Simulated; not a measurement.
# Simulated STM of Cu(100)-(2x1)-O, hollow site, part 2 of 3

Aim: Tersoff-Hamann images and vacuum spectra of Cu(100)-(2x1)-O, hollow site.

Plane-wave DFT, PBEsol, built-in PAW (the session's first sound run).

So far. Step 2 (Relaxation): The work function of the upper face is 5.67 eV.

## 3. Images and spectra

This step: plane-wave DFT, PBEsol, built-in PAW; Tersoff-Hamann images.

In the Tersoff-Hamann model the current follows the density of the states between the Fermi level and the bias, at the tip's place. That density is a faint tail, so the mesh is dense, empty bands are added and converged tightly, and narrow windows give the spectrum.

Contents of input.yaml:

```yaml
crystal:
  lattice:
    - [5.1053109602, 0.0, 0.0]
    - [0.0, 2.5526554801, 0.0]
    - [0.0, 0.0, 23.3200917081]
  atoms:
    - { symbol: Cu, position: [0.25, 0.5, 0.3644925632] }
    - { symbol: Cu, position: [0.75, 0.5, 0.3644925632] }
    - { symbol: Cu, position: [0.0, 0.0, 0.441893631] }
    - { symbol: Cu, position: [0.5, 0.0, 0.441893631] }
    - { symbol: Cu, position: [0.25, 0.5, 0.5149516003] }
    - { symbol: Cu, position: [0.75, 0.5, 0.5187792917] }
    - { symbol: Cu, position: [-0.0086537476, 0.0, 0.5940166682] }
    - { symbol: Cu, position: [0.5086537476, 0.0, 0.5940166682] }
    - { symbol: O, position: [0.25, 0.5, 0.6230719821] }
kpoints:
  mp_grid: { grid: [12, 24, 1] }
hamiltonian:
  xc: pbesol
scf:
  occupations: { method: fermi_dirac, width: 0.05 }
  convergence: { dr2_threshold: 1.0e-09 }
  n_extra_bands: 20
efield:
  axis: 3
  dipole_correction: true
  ramp_position: 0.97
  ramp_width: 0.06
output:
  band_densities:
    - { e_range: [-0.05, 0] }
    - { e_range: [-0.4, 0] }
    - { e_range: [-1.2, 0] }
    - { e_range: [0, 0.05] }
    - { e_range: [0, 0.4] }
    - { e_range: [0, 1.2] }
    - { e_range: [-2.0, -1.8] }
    - { e_range: [-1.8, -1.6] }
    - { e_range: [-1.6, -1.4] }
    - { e_range: [-1.4, -1.2] }
    - { e_range: [-1.2, -1.0] }
    - { e_range: [-1.0, -0.8] }
    - { e_range: [-0.8, -0.6] }
    - { e_range: [-0.6, -0.4] }
    - { e_range: [-0.4, -0.2] }
    - { e_range: [-0.2, 0.0] }
    - { e_range: [0.0, 0.2] }
    - { e_range: [0.2, 0.4] }
    - { e_range: [0.4, 0.6] }
    - { e_range: [0.6, 0.8] }
    - { e_range: [0.8, 1.0] }
    - { e_range: [1.0, 1.2] }
    - { e_range: [1.2, 1.4] }
    - { e_range: [1.4, 1.6] }
    - { e_range: [1.6, 1.8] }
    - { e_range: [1.8, 2.0] }
  band_residual_tolerance: 0.0001
  dos: { projected: true, e_range: [-5, 4] }
  write_potential: true
  write_density: true
  volumetric_format: npy
```

Launch:

```sh
$ dft run input.yaml --threads 4 --pin off --max-ram 6144MiB --backend cpu --events-out ev --progress --plain --runs-dir out
```

Numbers of over 12 decimals in the logs are rounded to 6 here.

The log of the run:

```text
[...]
Crystal: 9 atoms, lattice volume = 303.910 Å³
Basis set: ecut = 420 eV, 5965 PW (Γ)
Bands: 99, of which v1, the nominal top of the filled ones, is band 79 counted from 1 (78 counted from 0)
Symmetry: 4 space group operations
[...]
k-points: 91 of 288
[...]
SCF iter   1: F=—  HF=-53267.026652 eV  |F-HF|=—  |Δ(HF+E_count)|=         —  Δρ=1.23e-2  dr2=3.17e-1  ethr=1.77e-3  p=-0.063 e·Å  D=-3.76e-2 V/Å  ΔV_dip=0.88 eV  dr2_dipole=2.08e-3  V_vac-E_F(+/−)=5.43/4.56 eV  ⟨swp⟩=8.1  Hψ=40768  notcnv=0  defer=626
[...]
SCF iter  14: F=-53266.964749 eV  HF=-53266.964749 eV  |F-HF|=9.15e-9  |Δ(HF+E_count)|=   7.20e-8  Δρ=5.30e-7  dr2=4.90e-10  ethr=1.00e-12  p=-0.076 e·Å  D=-4.54e-2 V/Å  ΔV_dip=1.06 eV  dr2_dipole=4.80e-12  V_vac-E_F(+/−)=5.67/4.62 eV  ⟨swp⟩=19.5  Hψ=53784  notcnv=0
SCF 1 converged in 14 iterations: F = -53266.964749 eV  dr2 = 4.90e-10
[...]
SCF converged after 14 iterations
Free energy (F): -53266.964749 eV
[...]
Internal energy: -53266.938526 eV  (E = F + TS)
E sigma→0 (E₀):  -53266.951638 eV
Entropy (-TS):   -0.026222 eV (-2.914 meV/atom)
Fermi energy:    1.903089 eV
Dipole field:    D = -0.045391 V/Å  (p = -0.076235 e·Å, saw-weighted, corrected)
Work function:   Φ+ = 5.6746 eV   Φ− = 4.6161 eV
[...]
--- Band table (eV; the first three rows and the last of 91) ---
  k-point 0: bands = [... 75 lower, 0.5019, 0.5135, 0.6863, 1.5016, 1.6649, 1.8837, 2.0734, 2.1612, ... 16 higher]
  k-point 1: bands = [... 75 lower, 0.5018, 0.5375, 0.7030, 1.5940, 1.7071, 1.9486, 2.0837, 2.1481, ... 16 higher]
  k-point 2: bands = [... 75 lower, 0.4879, 0.5935, 0.7465, 1.7921, 1.8250, 1.8995, 2.1669, 2.3313, ... 16 higher]
  k-point 90: bands = [... 75 lower, 1.1538, 2.5893, 2.8336, 2.8563, 2.8709, 3.8518, 4.1827, 5.4802, ... 16 higher]
--- Band densities, each state counted as filled ---
  window                                       electrons  max residual (eV)  cut levels
  e_range: [-0.05, 0]                           0.180556             5.6e-6           0
  e_range: [-0.4, 0]                            1.472222             5.6e-6           0
  e_range: [-1.2, 0]                            5.756944             5.6e-6           0
  e_range: [0, 0.05]                            0.166667             6.5e-6           0
  e_range: [0, 0.4]                             1.277778             1.9e-5           0
  e_range: [0, 1.2]                             3.125000             4.6e-5           0
  e_range: [-2, -1.8]                           6.388889             2.7e-6           0
  e_range: [-1.8, -1.6]                         7.166667             2.9e-6           1
  e_range: [-1.6, -1.4]                         6.965278             2.3e-6           1
  e_range: [-1.4, -1.2]                         2.784722             2.9e-6           0
  e_range: [-1.2, -1]                           1.173611             2.9e-6           0
  e_range: [-1, -0.8]                           0.840278             2.9e-6           0
  e_range: [-0.8, -0.6]                         1.312500             2.9e-6           0
  e_range: [-0.6, -0.4]                         0.958333             2.8e-6           0
  e_range: [-0.4, -0.2]                         0.805556             2.9e-6           0
  e_range: [-0.2, 0]                            0.666667             5.6e-6           0
  e_range: [0, 0.2]                             0.548611             1.4e-5           0
  e_range: [0.2, 0.4]                           0.729167             1.9e-5           0
  e_range: [0.4, 0.6]                           0.409722             2.1e-5           0
  e_range: [0.6, 0.8]                           0.493056             3.8e-5           0
  e_range: [0.8, 1]                             0.513889             4.6e-5           0
  e_range: [1, 1.2]                             0.430556             4.0e-5           0
  e_range: [1.2, 1.4]                           0.541667             2.8e-5           0
  e_range: [1.4, 1.6]                           0.250000             1.1e-5           0
  e_range: [1.6, 1.8]                           0.541667             3.2e-5           0
  e_range: [1.8, 2]                             0.388889             5.0e-5           0
```

The job ended after 84 s (4 threads of Intel Xeon at 2.60GHz (Ice Lake), shared host; peak memory 2.9 GiB; 5.5 min of CPU time).

Numbers from this step:

```yaml
energy_at_zero_smearing: -53266.9516 eV
work_function_upper_face: 5.675 eV
work_function_lower_face: 4.616 eV
dipole_along_the_normal: -0.07624 e·Å
decay_constant_at_minus_0p05_v: 1.269 Å⁻¹
decay_constant_at_minus_0p4_v: 1.326 Å⁻¹
decay_constant_at_minus_1p2_v: 1.374 Å⁻¹
decay_constant_at_plus_0p05_v: 1.348 Å⁻¹
decay_constant_at_plus_0p4_v: 1.305 Å⁻¹
decay_constant_at_plus_1p2_v: 1.286 Å⁻¹
step_between_the_vacuum_levels: 1.059 eV
```

Tip height over the top atom over a1 and a2. Constant current at the density 4.462e-06 e/Å^3, sample bias +1.2 V.

Values in Å, 12 rows by 16 columns, each cell a mean:
```
3.471 3.475 3.490 3.504 3.510 3.503 3.488 3.474 3.472 3.486 3.505 3.521 3.527 3.520 3.503 3.484
3.472 3.477 3.493 3.509 3.514 3.507 3.492 3.476 3.473 3.485 3.504 3.520 3.525 3.519 3.502 3.483
3.474 3.482 3.500 3.516 3.522 3.515 3.498 3.480 3.474 3.484 3.502 3.517 3.522 3.516 3.500 3.483
3.475 3.486 3.505 3.522 3.528 3.521 3.503 3.484 3.475 3.484 3.500 3.515 3.520 3.514 3.499 3.482
3.477 3.489 3.510 3.528 3.534 3.526 3.508 3.487 3.476 3.483 3.499 3.513 3.518 3.512 3.497 3.482
3.477 3.490 3.512 3.530 3.536 3.528 3.509 3.488 3.476 3.483 3.498 3.512 3.517 3.511 3.496 3.481
3.477 3.490 3.511 3.528 3.534 3.527 3.509 3.488 3.476 3.483 3.498 3.513 3.518 3.512 3.497 3.481
3.476 3.488 3.507 3.525 3.531 3.524 3.505 3.486 3.476 3.483 3.500 3.514 3.519 3.513 3.498 3.482
3.474 3.483 3.502 3.518 3.524 3.517 3.500 3.481 3.474 3.484 3.502 3.516 3.522 3.515 3.500 3.483
3.473 3.479 3.496 3.512 3.518 3.510 3.494 3.478 3.473 3.485 3.503 3.519 3.524 3.518 3.501 3.483
3.471 3.475 3.491 3.505 3.510 3.504 3.489 3.474 3.472 3.485 3.505 3.521 3.526 3.520 3.503 3.483
3.471 3.475 3.488 3.503 3.508 3.502 3.487 3.473 3.472 3.486 3.505 3.521 3.527 3.520 3.504 3.484
```
Columns: a1 from 0 to 0.944; rows upwards: a2 from 0 to 0.944.

Tip height over the top atom over a1 and a2. Constant current at the density 3.057e-07 e/Å^3, sample bias -0.05 V.

Values in Å, 12 rows by 16 columns, each cell a mean:
```
3.50 3.54 3.57 3.59 3.59 3.59 3.57 3.54 3.49 3.45 3.41 3.38 3.37 3.39 3.41 3.45
3.50 3.54 3.57 3.59 3.59 3.59 3.57 3.54 3.49 3.45 3.41 3.38 3.37 3.38 3.41 3.45
3.50 3.54 3.57 3.59 3.60 3.59 3.57 3.54 3.49 3.45 3.41 3.38 3.37 3.38 3.41 3.45
3.50 3.54 3.57 3.59 3.60 3.59 3.57 3.54 3.49 3.45 3.41 3.38 3.37 3.38 3.41 3.45
3.50 3.54 3.57 3.59 3.60 3.59 3.57 3.54 3.49 3.45 3.41 3.38 3.37 3.38 3.41 3.45
3.50 3.54 3.57 3.59 3.60 3.59 3.57 3.54 3.49 3.45 3.40 3.38 3.37 3.38 3.41 3.45
3.50 3.54 3.57 3.59 3.60 3.59 3.57 3.54 3.49 3.45 3.40 3.38 3.37 3.38 3.41 3.45
3.50 3.54 3.57 3.59 3.60 3.59 3.57 3.54 3.49 3.45 3.41 3.38 3.37 3.38 3.41 3.45
3.50 3.54 3.57 3.59 3.60 3.59 3.57 3.54 3.49 3.45 3.41 3.38 3.37 3.38 3.41 3.45
3.50 3.54 3.57 3.59 3.59 3.59 3.57 3.54 3.49 3.45 3.41 3.38 3.37 3.38 3.41 3.45
3.50 3.54 3.57 3.59 3.59 3.59 3.57 3.54 3.49 3.45 3.41 3.38 3.37 3.39 3.41 3.45
3.50 3.54 3.57 3.59 3.59 3.59 3.57 3.54 3.49 3.45 3.41 3.38 3.38 3.39 3.41 3.45
```
Columns: a1 from 0 to 0.944; rows upwards: a2 from 0 to 0.944.

Tip height over the top atom over a1 and a2. Constant current at the density 3.083e-06 e/Å^3, sample bias -0.4 V.

Values in Å, 12 rows by 16 columns, each cell a mean:
```
3.50 3.54 3.58 3.60 3.61 3.60 3.58 3.54 3.49 3.44 3.39 3.36 3.34 3.36 3.39 3.44
3.50 3.55 3.58 3.60 3.61 3.60 3.58 3.54 3.49 3.44 3.39 3.35 3.34 3.36 3.39 3.44
3.50 3.55 3.58 3.61 3.61 3.60 3.58 3.54 3.49 3.43 3.39 3.35 3.34 3.35 3.39 3.44
3.50 3.55 3.58 3.61 3.61 3.60 3.58 3.54 3.49 3.43 3.38 3.35 3.34 3.35 3.39 3.44
3.50 3.55 3.58 3.61 3.61 3.61 3.58 3.54 3.49 3.43 3.38 3.35 3.34 3.35 3.39 3.44
3.50 3.55 3.58 3.61 3.62 3.61 3.58 3.54 3.49 3.43 3.38 3.35 3.33 3.35 3.39 3.44
3.50 3.55 3.58 3.61 3.61 3.61 3.58 3.54 3.49 3.43 3.38 3.35 3.34 3.35 3.39 3.44
3.50 3.55 3.58 3.61 3.61 3.61 3.58 3.54 3.49 3.43 3.38 3.35 3.34 3.35 3.39 3.44
3.50 3.55 3.58 3.61 3.61 3.60 3.58 3.54 3.49 3.43 3.39 3.35 3.34 3.35 3.39 3.44
3.50 3.55 3.58 3.60 3.61 3.60 3.58 3.54 3.49 3.44 3.39 3.35 3.34 3.36 3.39 3.44
3.50 3.54 3.58 3.60 3.61 3.60 3.58 3.54 3.49 3.44 3.39 3.35 3.34 3.36 3.39 3.44
3.50 3.54 3.58 3.60 3.61 3.60 3.58 3.54 3.49 3.44 3.39 3.36 3.34 3.36 3.39 3.44
```
Columns: a1 from 0 to 0.944; rows upwards: a2 from 0 to 0.944.

Tip height over the top atom over a1 and a2. Constant current at the density 6.206e-06 e/Å^3, sample bias -1.2 V.

Values in Å, 12 rows by 16 columns, each cell a mean:
```
3.49 3.54 3.58 3.61 3.61 3.61 3.58 3.54 3.48 3.42 3.37 3.33 3.32 3.33 3.37 3.42
3.49 3.54 3.58 3.61 3.62 3.61 3.58 3.54 3.48 3.42 3.36 3.33 3.32 3.33 3.37 3.42
3.49 3.55 3.59 3.62 3.63 3.62 3.59 3.54 3.48 3.42 3.36 3.33 3.31 3.33 3.37 3.42
3.50 3.55 3.60 3.63 3.63 3.62 3.59 3.55 3.48 3.42 3.36 3.32 3.31 3.33 3.37 3.43
3.50 3.56 3.60 3.63 3.64 3.63 3.60 3.55 3.49 3.42 3.36 3.32 3.31 3.32 3.37 3.43
3.50 3.56 3.61 3.63 3.64 3.63 3.60 3.55 3.49 3.42 3.36 3.32 3.31 3.32 3.37 3.43
3.50 3.56 3.60 3.63 3.64 3.63 3.60 3.55 3.49 3.42 3.36 3.32 3.31 3.32 3.37 3.43
3.50 3.56 3.60 3.63 3.64 3.63 3.60 3.55 3.48 3.42 3.36 3.32 3.31 3.32 3.37 3.43
3.49 3.55 3.59 3.62 3.63 3.62 3.59 3.54 3.48 3.42 3.36 3.32 3.31 3.33 3.37 3.42
3.49 3.54 3.59 3.61 3.62 3.61 3.58 3.54 3.48 3.42 3.36 3.33 3.32 3.33 3.37 3.42
3.49 3.54 3.58 3.61 3.62 3.61 3.58 3.54 3.48 3.42 3.37 3.33 3.32 3.33 3.37 3.42
3.49 3.54 3.58 3.60 3.61 3.60 3.58 3.53 3.47 3.42 3.37 3.33 3.32 3.33 3.37 3.42
```
Columns: a1 from 0 to 0.944; rows upwards: a2 from 0 to 0.944.

Density over a1 and a2. Constant height 3.5 Å over the top atom, sample bias -0.05 V.

Ten even steps from '0' (2.22 × 1e-7 e/Å³) to '9' (3.95 × 1e-7 e/Å³):
```
467999976431000013
467999976431000013
467999976431000013
467999976431000013
468999986421000012
468999986421000012
468999986421000012
468999986421000012
468999986421000012
468999986421000012
468999986421000012
468999986421000012
468999986421000012
467999976431000013
467999976431000013
467999976431000013
467999976431000013
467999976431000013
```
Columns: a1 from 0 to 0.944; rows upwards: a2 from 0 to 0.944.

The local density of states 4 A over the top atom by energy, zero at the Fermi level; values in e/(Å³ eV):

```tsv
energy (eV)	mean over the cell	over O (atom 9)	over Cu (atom 7)
-1.90	3.8e-7	3.0e-7	3.9e-7
-1.70	3.3e-7	3.2e-7	3.5e-7
-1.50	3.3e-7	3.7e-7	3.2e-7
-1.30	6.2e-7	8.6e-7	5.9e-7
-1.10	2.8e-7	4.6e-7	2.6e-7
-0.90	3.7e-7	5.3e-7	3.7e-7
-0.70	9.2e-7	1.5e-6	8.3e-7
-0.50	2.2e-6	3.2e-6	2.1e-6
-0.30	2.5e-6	3.3e-6	2.5e-6
-0.10	1.6e-6	2.1e-6	1.6e-6
-0.03	1.7e-6	2.1e-6	1.7e-6
0.03	8.2e-7	1.5e-6	8.1e-7
0.10	1.4e-6	1.7e-6	1.4e-6
0.30	5.8e-7	7.1e-7	5.6e-7
0.50	9.4e-7	8.1e-7	8.9e-7
0.70	6.1e-7	2.1e-7	5.6e-7
0.90	1.6e-6	2.1e-6	1.5e-6
1.10	1.1e-6	1.0e-6	9.9e-7
1.30	1.5e-6	1.4e-6	1.4e-6
1.50	9.6e-7	9.9e-7	9.3e-7
1.70	5.1e-6	4.1e-6	5.1e-6
1.90	5.2e-6	2.6e-6	5.1e-6
```

States from 0 to 0.4 eV. Table of planar mean of the window's density by height over the top atom:

```tsv
height over the top atom (Å)	planar mean of the window's density (e/Å³)
1.50	2.6e-4
1.75	1.3e-4
2.00	7.0e-5
2.25	3.7e-5
2.50	1.9e-5
2.75	1.0e-5
3.00	5.3e-6
3.25	2.8e-6
3.50	1.4e-6
3.75	7.5e-7
4.00	3.9e-7
4.25	2.0e-7
4.50	1.1e-7
4.75	5.5e-8
5.00	2.9e-8
5.25	1.5e-8
5.50	7.8e-9
5.75	4.1e-9
6.00	2.1e-9
6.25	1.1e-9
6.50	5.7e-10
6.75	2.9e-10
7.00	1.5e-10
```

Projected DOS per atom over height of the atomic layer and energy from the Fermi level. Layers: Cu2 Cu2 Cu2 Cu2 O from below.

Ten even steps from '_' (0.07 states/eV) to '@' (5.54 states/eV), each cell a mean:
```
__________
__________
__________
__________
__________
__________
__________
__________
__________
________..
______....
______....
..__......
@@****++__
@@++****__
%%====**__
******++__
--====--__
::--==--__
..++==..__
__::::....
__....__..
```
Columns: height of the atomic layer (Å) from 8.5 to 14.5 (not evenly spaced); rows upwards: energy from the Fermi level (eV) from -4.97 to 3.92.

Band density in the ca plane at fractional y = 0.500, with atoms of Cu and O within 0.2 Å of it.

Values in units of 1e-2 Å⁻³, 8 rows by 16 columns, each cell a mean:
```
0.0 0.1 0.2 0.1 0.0 0.1 0.1 0.0 0.0 0.0 0.0 0.0 0.0 0.0 0.0 0.0
0.0 0.1 0.9 0.0 0.1 0.4 0.5 0.0 0.0 0.0 0.0 0.0 0.0 0.0 0.0 0.0
0.0 0.1 0.6 0.0 0.0 0.2 0.3 0.0 0.0 0.0 0.0 0.0 0.0 0.0 0.0 0.0
0.0 0.1 0.2 0.1 0.0 0.1 0.1 0.0 0.0 0.0 0.0 0.0 0.0 0.0 0.0 0.0
0.0 0.1 0.2 0.1 0.0 0.1 0.1 0.0 0.1 0.0 0.0 0.0 0.0 0.0 0.0 0.0
0.0 0.1 0.8 0.0 0.0 0.6 0.4 0.2 1.7 0.1 0.0 0.0 0.0 0.0 0.0 0.0
0.0 0.1 0.5 0.0 0.0 0.3 0.2 0.1 1.0 0.1 0.0 0.0 0.0 0.0 0.0 0.0
0.0 0.1 0.2 0.1 0.0 0.1 0.1 0.0 0.0 0.0 0.0 0.0 0.0 0.0 0.0 0.0
```
Columns run along c (16.0 Å, from fractional 0.27 to 0.95 of the cell), rows up along a (5.1 Å). Atoms in or near the plane, at fractional coordinates: Cu at (0.36, 0.25), Cu at (0.36, 0.75), Cu at (0.51, 0.25), Cu at (0.52, 0.75), O at (0.62, 0.25).

Band density in the ca plane at fractional y = 0.500, with atoms of Cu and O within 0.2 Å of it.

Ten steps, logarithmic in the rise over the least value, from '0' (0.00 Å⁻³) to '9' (0.25 Å⁻³), each cell a mean:
```
00122333222222222221111110000000000000000000
00123343212222234322111110000000000000000000
00123586311222358632111100000000000000000000
00124697311222369731111100000000000000000000
00123465211222246522111110000000000000000000
00123333222222223322111110000000000000000000
00122333222222222221111110000000000000000000
00112333222222222221001221000000000000000000
00112343211222234321035542100000000000000000
00123586311122378520269874200000000000000000
00123597311122479630269974200000000000000000
00122465211122356420147753100000000000000000
00112333222222223221012332100000000000000000
00112333222222222221111111000000000000000000
```
Columns run along c (16.0 Å, from fractional 0.27 to 0.95 of the cell), rows up along a (5.1 Å). Atoms in or near the plane, at fractional coordinates: Cu at (0.36, 0.25), Cu at (0.36, 0.75), Cu at (0.51, 0.25), Cu at (0.52, 0.75), O at (0.62, 0.25).

Band density in the ca plane at fractional y = 0.500, with atoms of Cu and O within 0.2 Å of it.

Ten steps, logarithmic in the rise over the least value, from '0' (0.00 × 1e-1 Å⁻³) to '9' (9.28 × 1e-1 Å⁻³), each cell a mean:
```
00112232111112222211221100000000000000000000
00123454211112234421221100000000000000000000
00123697311112368731111000000000000000000000
00124698411112379831111000000000000000000000
00123475211112356531111100000000000000000000
00122333211112222221221100000000000000000000
00112222111112222111111110000000000000000000
00112232111111222211112221000000000000000000
00122354211112244320135653100000000000000000
00123697311112478631369985200000000000000000
00124698411112489731379985210000000000000000
00123475211112356520257764200000000000000000
00112343211112222210123432100000000000000000
00112222111112222111111111000000000000000000
```
Columns run along c (16.0 Å, from fractional 0.27 to 0.95 of the cell), rows up along a (5.1 Å). Atoms in or near the plane, at fractional coordinates: Cu at (0.36, 0.25), Cu at (0.36, 0.75), Cu at (0.51, 0.25), Cu at (0.52, 0.75), O at (0.62, 0.25).

By hand: a state at energy E under a flat barrier decays with κ = 0.512 √(barrier in eV) Å⁻¹. For the window at +0.05 V the mean barrier is 5.67 − (+0.03) = 5.65 eV, so κ = 1.22 Å⁻¹ for states at the zone centre; the fit gives 1.35 Å⁻¹. It is larger, as for states with momentum along the surface, which decay faster.

Over the biases and setpoints the corrugation runs from 0.068 to 0.86 Å.

[end of part 2 of 3]

[Logs are printed without paths, hosts, clocks, repeated set-up lines and the standing remarks that a program may print on its own settings, such as how far it seeks lower states.]

[Hosts, paths, dates, database ids (printed as entryN), source tags and the programs' standing remarks are cut or masked in the printed files.]
